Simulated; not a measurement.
# Quasiparticle gap of SnSO (1T monolayer (Janus)), part 2 of 2

How far does one-shot GW move the PBE gap of SnSO (1T monolayer (Janus))?

PBE, then G0W0 on it, plane waves, PAW. Known limits of the many-body steps: finite bands, screening cutoff and k mesh; no spin-orbit coupling in G0W0; screening cutoff under 40 eV in some runs; crude mesh.

So far. Step 2 (Bands along the symmetry lines): Over mesh and path the gap is 0.855 eV, direct, at k = Γ. The program's warnings for this run: xc potential rough in thin density. Step 3 (G0W0 on the 6×6×1 mesh): Over 5 of 7 irreducible mesh points the G0W0 gap is 2.422 eV, direct, at k = Γ. The PBE gap of this run on the mesh is 0.855 eV. The two states that bound the G0W0 gap lie that far apart at the start, so the correction of the gap is 2.422 − 0.855 = +1.567 eV.

In doubt: masses and optical values from hybrid runs of this build are listed as unsure (in some of the runs), which bears on the screening that GW takes from such a start.

## (4) Spin-orbit coupling

This run has two-component orbitals with spin-orbit coupling.

This step: DFT, PBE with spin-orbit coupling, plane waves, PAW; PAW set soft_1.

File input.yaml:

```yaml
crystal:
  lattice:
    - [3.4627542036, 0.0, 0.0]
    - [-1.7313771018, 2.9988331074, 0.0]
    - [0.0, 0.0, 28.2]
  atoms:
    - { symbol: Sn, position: [0.0, 0.0, 0.5105366103] }
    - { symbol: O, position: [0.3333333333, 0.6666666667, 0.5439475184] }
    - { symbol: S, position: [0.6666666667, 0.3333333333, 0.4560524816] }
  periodic: [true, true, false]
kpoints:
  mp_grid: { grid: [9, 9, 1] }
  band_path:
    path:
      - [0, 0, 0]
      - [0.5, 0, 0]
      - [0.3333333333333, 0.3333333333333, 0]
      - [0, 0, 0]
    npoints: 10
hamiltonian:
  xc: pbe
  pseudopotentials: { kind: paw_fr, paw: { folder: soft_1 } }
scf:
  occupations: { method: fermi_dirac, width: 0.02 }
  n_extra_bands: 10
magnetization:
  noncollinear: true
  spin_orbit: true
output:
  eigenvalues: true
```

Command:

```sh
$ dft run input.yaml --threads 4 --pin off --max-ram 17510MiB --backend cpu --events-out ev --progress --plain --runs-dir out
```

Numbers of over 12 decimals in the logs are rounded to 6 here.

What it wrote:

```text
[...]
non-collinear run that drives no moment, with spin-orbit: no starting moment large enough to seed its density (crystal.atoms[].spin), no starting occupations that ask for one, no magnetisation constraint and no magnetic field, so the semilocal B_xc is pinned to zero
Crystal: 3 atoms, lattice volume = 292.835 Å³
Basis set: ecut = 420 eV, 5741 PW (Γ)
Bands: 36, of which v1, the nominal top of the filled ones, is band 26 counted from 1 (25 counted from 0)
Symmetry: 6 space group operations + 6 with time reversal
[...]
k-points: 12 of 81 (time reversal used)
Projection manifold: j_resolved (fully-relativistic pseudo-atomic orbitals)
[...]
SCF iter   1: F=—  HF=-7497.660064 eV  |F-HF|=—  |Δ(HF+E_count)|=         —  Δρ=4.67e-2  dr2=7.48e0  dr2_m=0.00e0 (ungated)  ethr=3.10e-3  |M|=0.00e0 ∫|m|=0.00e0 μB  |m|>n=0.0e0 m-floor=0.0e0 τ_xc=0.0e0  β_m=0.30  ⟨swp⟩=17.6  Hψ=4264  notcnv=0
[...]
SCF iter  10: F=-7495.724900 eV  HF=-7495.724900 eV  |F-HF|=4.50e-9  |Δ(HF+E_count)|=   1.00e-7  Δρ=2.59e-6  dr2=1.30e-8  dr2_m=0.00e0 (ungated)  ethr=3.85e-10  |M|=0.00e0 ∫|m|=0.00e0 μB  |m|>n=0.0e0 m-floor=0.0e0 τ_xc=0.0e0  ⟨swp⟩=20.4  Hψ=2694  notcnv=0
SCF 1 converged in 10 iterations: F = -7495.724900 eV  dr2 = 1.30e-8
[...]
SCF converged after 10 iterations
Magnetization: |M| = 0.0000 μB,  M = (+0.0000, +0.0000, +0.0000) μB
Absolute magnetization: 0.0000 μB (∫|m|)
  site 0: m = (+0.0000, +0.0000, +0.0000) μB, |m| = 0.0000 μB  (R = 0.91 Å)
  site 1: m = (+0.0000, +0.0000, +0.0000) μB, |m| = 0.0000 μB  (R = 0.91 Å)
  site 2: m = (+0.0000, +0.0000, +0.0000) μB, |m| = 0.0000 μB  (R = 1.04 Å)
Free energy (F): -7495.724900 eV
[...]
Internal energy: -7495.724900 eV  (E = F + TS)
E sigma→0 (E₀):  -7495.724900 eV
Fermi energy:    -5.932117 eV
[...]
--- Band table (eV; the first three rows and the last of 12) ---
  k-point 0: bands = [... 22 lower, -6.4333, -6.4333, -6.3424, -6.3424, -5.5221, -5.5221, -1.8054 (-1.8054°), -1.8054 (-1.8054°), ... 6 higher]
  k-point 1: bands = [... 22 lower, -7.1583, -7.1293, -6.4957, -6.4937, -5.0795, -5.0307, -1.5086 (-1.5086°), -1.3358 (-1.3358°), ... 6 higher]
  k-point 2: bands = [... 22 lower, -7.7085, -7.7041, -6.7274, -6.7249, -4.2887, -4.2641, -1.9047, -1.6788, ... 6 higher]
  k-point 11: bands = [... 22 lower, -7.8211, -7.7999, -7.3847, -7.3839, -3.4403, -3.4327, -0.5211, -0.2163, ... 6 higher]
  ° read free of the cell's end (the report's vacuum.weakly_bound_levels)
```

Elapsed: 26 s, on 4 threads of Arm Neoverse V1, shared host; peak memory 1.1 GiB.

This step gave:

- filled bands: 26
- gap: 0.8204 eV
- valence top at: Γ
- conduction bottom at: Γ
- least direct gap: 0.8204 eV
- cell height: 28.20 Å
- thickness between outer atoms: 2.479 Å
- ionisation potential (top face): 6.400 eV
- electron affinity (top face): 5.579 eV

Over mesh and path the gap is 0.820 eV, direct, at k = Γ. PBE+SOC against PBE: 0.820 − 0.855 = −0.035 eV. The runs also differ in mesh (6×6×1 and 9×9×1), so how much of this comes from spin-orbit coupling alone is not known.

## (5) Side by side

Each gap is the least one over the points named; times are wall times on shared hosts, not benchmarks. A G0W0 time includes the run's own self-consistent start. Rows marked * are further runs, not shown as steps, whose inputs differ from the G0W0 step on the same start in the columns given; solver thresholds can differ too. Rows marked ? have an edge level that the program doubts.

```tsv
level	mesh	files, cutoff	bands summed, screening	points	gap (eV)	valence top	conduction bottom	least direct gap (eV)	time
PBE	6×6×1	soft_1 PAW, 420 eV	-	mesh and path	0.855	Γ	Γ	0.855	4.2 s
PBE+SOC	9×9×1	soft_1 PAW, 420 eV	-	mesh and path	0.820	Γ	Γ	0.820	26 s
G0W0@PBE*?	6×6×1	soft_1 PAW, 420 eV	106, 27 eV	5 of 7 irreducible mesh points	2.265	Γ	Γ	2.265	18 s
G0W0@PBE*?	6×6×1	soft_1 PAW, 420 eV	276, 54 eV	5 of 7 irreducible mesh points	2.323	Γ	Γ	2.323	76 s
G0W0@PBE?	6×6×1	soft_1 PAW, 420 eV	580, 90 eV	5 of 7 irreducible mesh points	2.422	Γ	Γ	2.422	6.6 min
G0W0@PBE*	9×9×1	soft_1 PAW, 420 eV	276, 54 eV	8 of 12 irreducible mesh points	2.297	Γ	Γ	2.297	4.3 min
G0W0@PBE*	3×3×1	soft_1 PAW, 420 eV	276, 54 eV	2 of 3 irreducible mesh points	1.547	Γ	Γ	1.547	21 s
```

## (6) Summary of results

```yaml
pbe_gap_over_mesh_and_path: 0.855 eV, direct, at k = Γ
g0w0_pbe_gap_over_5_of_7_irreducible_mesh_points: 2.422 eV, direct, at k = Γ
pbe_soc_gap_over_mesh_and_path: 0.820 eV
gw_settings: 6×6×1 mesh, 567 empty bands, screening to 90 eV, PAW set soft_1 files
known_limits: finite bands, screening cutoff and k mesh; no spin-orbit coupling in G0W0; screening cutoff under 40 eV in some runs; crude mesh
```

What this shows: Over 5 of 7 irreducible mesh points the G0W0 gap is 2.422 eV, direct, at k = Γ. The PBE gap of this run on the mesh is 0.855 eV. The two states that bound the G0W0 gap lie that far apart at the start, so the correction of the gap is 2.422 − 0.855 = +1.567 eV. The valence state moves by −7.347 − (−6.377) = −0.970 eV and the conduction state by −4.926 − (−5.522) = +0.596 eV, on the run's own scale; how far single levels stand from their limit in bands is not shown. Both edges that PBE shows over mesh and path lie at k points where levels were corrected. Levels at other points were not corrected, so a lower G0W0 gap elsewhere in the zone is not ruled out. From 106 bands and 27 eV to 580 bands and 90 eV the gap moves by 2.422 − 2.265 = +0.157 eV (rung by rung 2.265, 2.323, 2.422 eV); bands and screening cutoff rise together, so their parts are not told apart. An edge row is in doubt in the runs with 106, 276 and 580 bands, so no limit is drawn and it is not known. With the 9×9×1 mesh in place of the 6×6×1 mesh and all else as in the G0W0@PBE row with 276 bands, the gap differs by 2.297 − 2.323 = −0.026 eV, and that of the start by 0.859 − 0.855 = +0.004 eV. The program doubts an edge level of G0W0@PBE with 276 bands (6×6×1, soft_1 PAW). With the 3×3×1 mesh in place of the 6×6×1 mesh and all else as in the G0W0@PBE row with 276 bands, the gap differs by 1.547 − 2.323 = −0.776 eV, and that of the start by 0.829 − 0.855 = −0.026 eV. The program doubts an edge level of G0W0@PBE with 276 bands (6×6×1, soft_1 PAW). G0W0 on other starts in this series, not shown as steps and not all at these settings: 2.787 eV on HSE06 (6×6×1, soft_1 PAW, 276 bands, 54 eV). PBE+SOC against PBE: 0.820 − 0.855 = −0.035 eV. The runs also differ in mesh (6×6×1 and 9×9×1), so how much of this comes from spin-orbit coupling alone is not known. What spin-orbit coupling does to the G0W0 levels was not computed, so no sum with the G0W0 gap is formed. For the G0W0 step: the program marks 19 of the 20 corrected levels as in doubt (energies apart, Σc rises), among them the valence top. The G0W0 runs are scalar-relativistic. G0W0 is shown with one set of atomic data (soft_1 PAW), so the error from the files is not known here. A screening cutoff under 40 eV is crude: G0W0@PBE with 106 bands at 27 eV. The 3×3×1 mesh is crude for this cell: the images of its supercell lie only 10 Å apart. Failed or unusable runs on PBE in this series, left out of the table: G0W0@PBE (6×6×1 mesh, soft_1 PAW files, 420 eV, 1043 empty bands) reached its time limit after 25 min.

[Paths, hosts, dates, memory and timing lines, banners, echoed tables and standing remarks are left out of the program output.]

[Logs are printed without paths, hosts, clocks, repeated set-up lines and the standing remarks that a program may print on its own settings, such as how far it seeks lower states.]

[Runs of the session that timed out or met a known fault of the program may be left out.]

[Cells called generated may have been cut or substituted from an entry of the Crystallography Open Database or the Materials Project.]

[Hosts, paths, dates, database ids (printed as entryN), source tags and the programs' standing remarks are cut or masked in the printed files.]
